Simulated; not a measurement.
# Calculated records

```
! title: The H-GeGe-H chair bilayer (AA) between two gates
! method: plane-wave DFT, PBE-D3(BJ), built-in PAW (and 1 further level or step)
! program: unnamed code
! settings of one run: cutoff 420 eV, 24×24×1 k-mesh, smearing width 0.02585 eV, 2 layers, stack H-GeGe-H chair bilayer (AA), gates two, opposite, displacement field 0, PAW set soft 2, distance from the layer to a gate 5 Å
! cost: 9 runs, 7 min in all on 4 threads of Intel Xeon Platinum 8488C (Sapphire Rapids), shared host (the runs of this entry)
! notes: The program’s warnings: xc potential rough in thin density. Spin-orbit coupling is left out.
! gap with uncharged gates: 0.979 eV
! electrostatic distance between the gates: 11.2 Å
! geometric distance between the gates: 18.7 Å
! gap at 3.62 V/nm: 0.668 eV
CELL_PARAMETERS angstrom
4.04581 0.00000 0.00000
-2.02291 3.50378 0.00000
0.00000 0.00000 48.59463
ATOMIC_POSITIONS crystal
H 0.66667 0.33333 0.41054
Ge 0.66667 0.33333 0.44245
Ge 0.33333 0.66667 0.45759
H 0.33333 0.66667 0.48943
H 0.66667 0.33333 0.51057
Ge 0.66667 0.33333 0.54241
Ge 0.33333 0.66667 0.55755
H 0.33333 0.66667 0.58946
```

[Logs are printed without paths, hosts, clocks, repeated set-up lines and the standing remarks that a program may print on its own settings, such as how far it seeks lower states.]

[Hosts, paths, dates, database ids (printed as entryN), source tags and the programs' standing remarks are cut or masked in the printed files.]

[Maps of the electrostatic potential energy from the program leave out the sawtooth potential of an applied field or a dipole correction, so their vacuum need not be flat; planar profiles and work functions include it.]
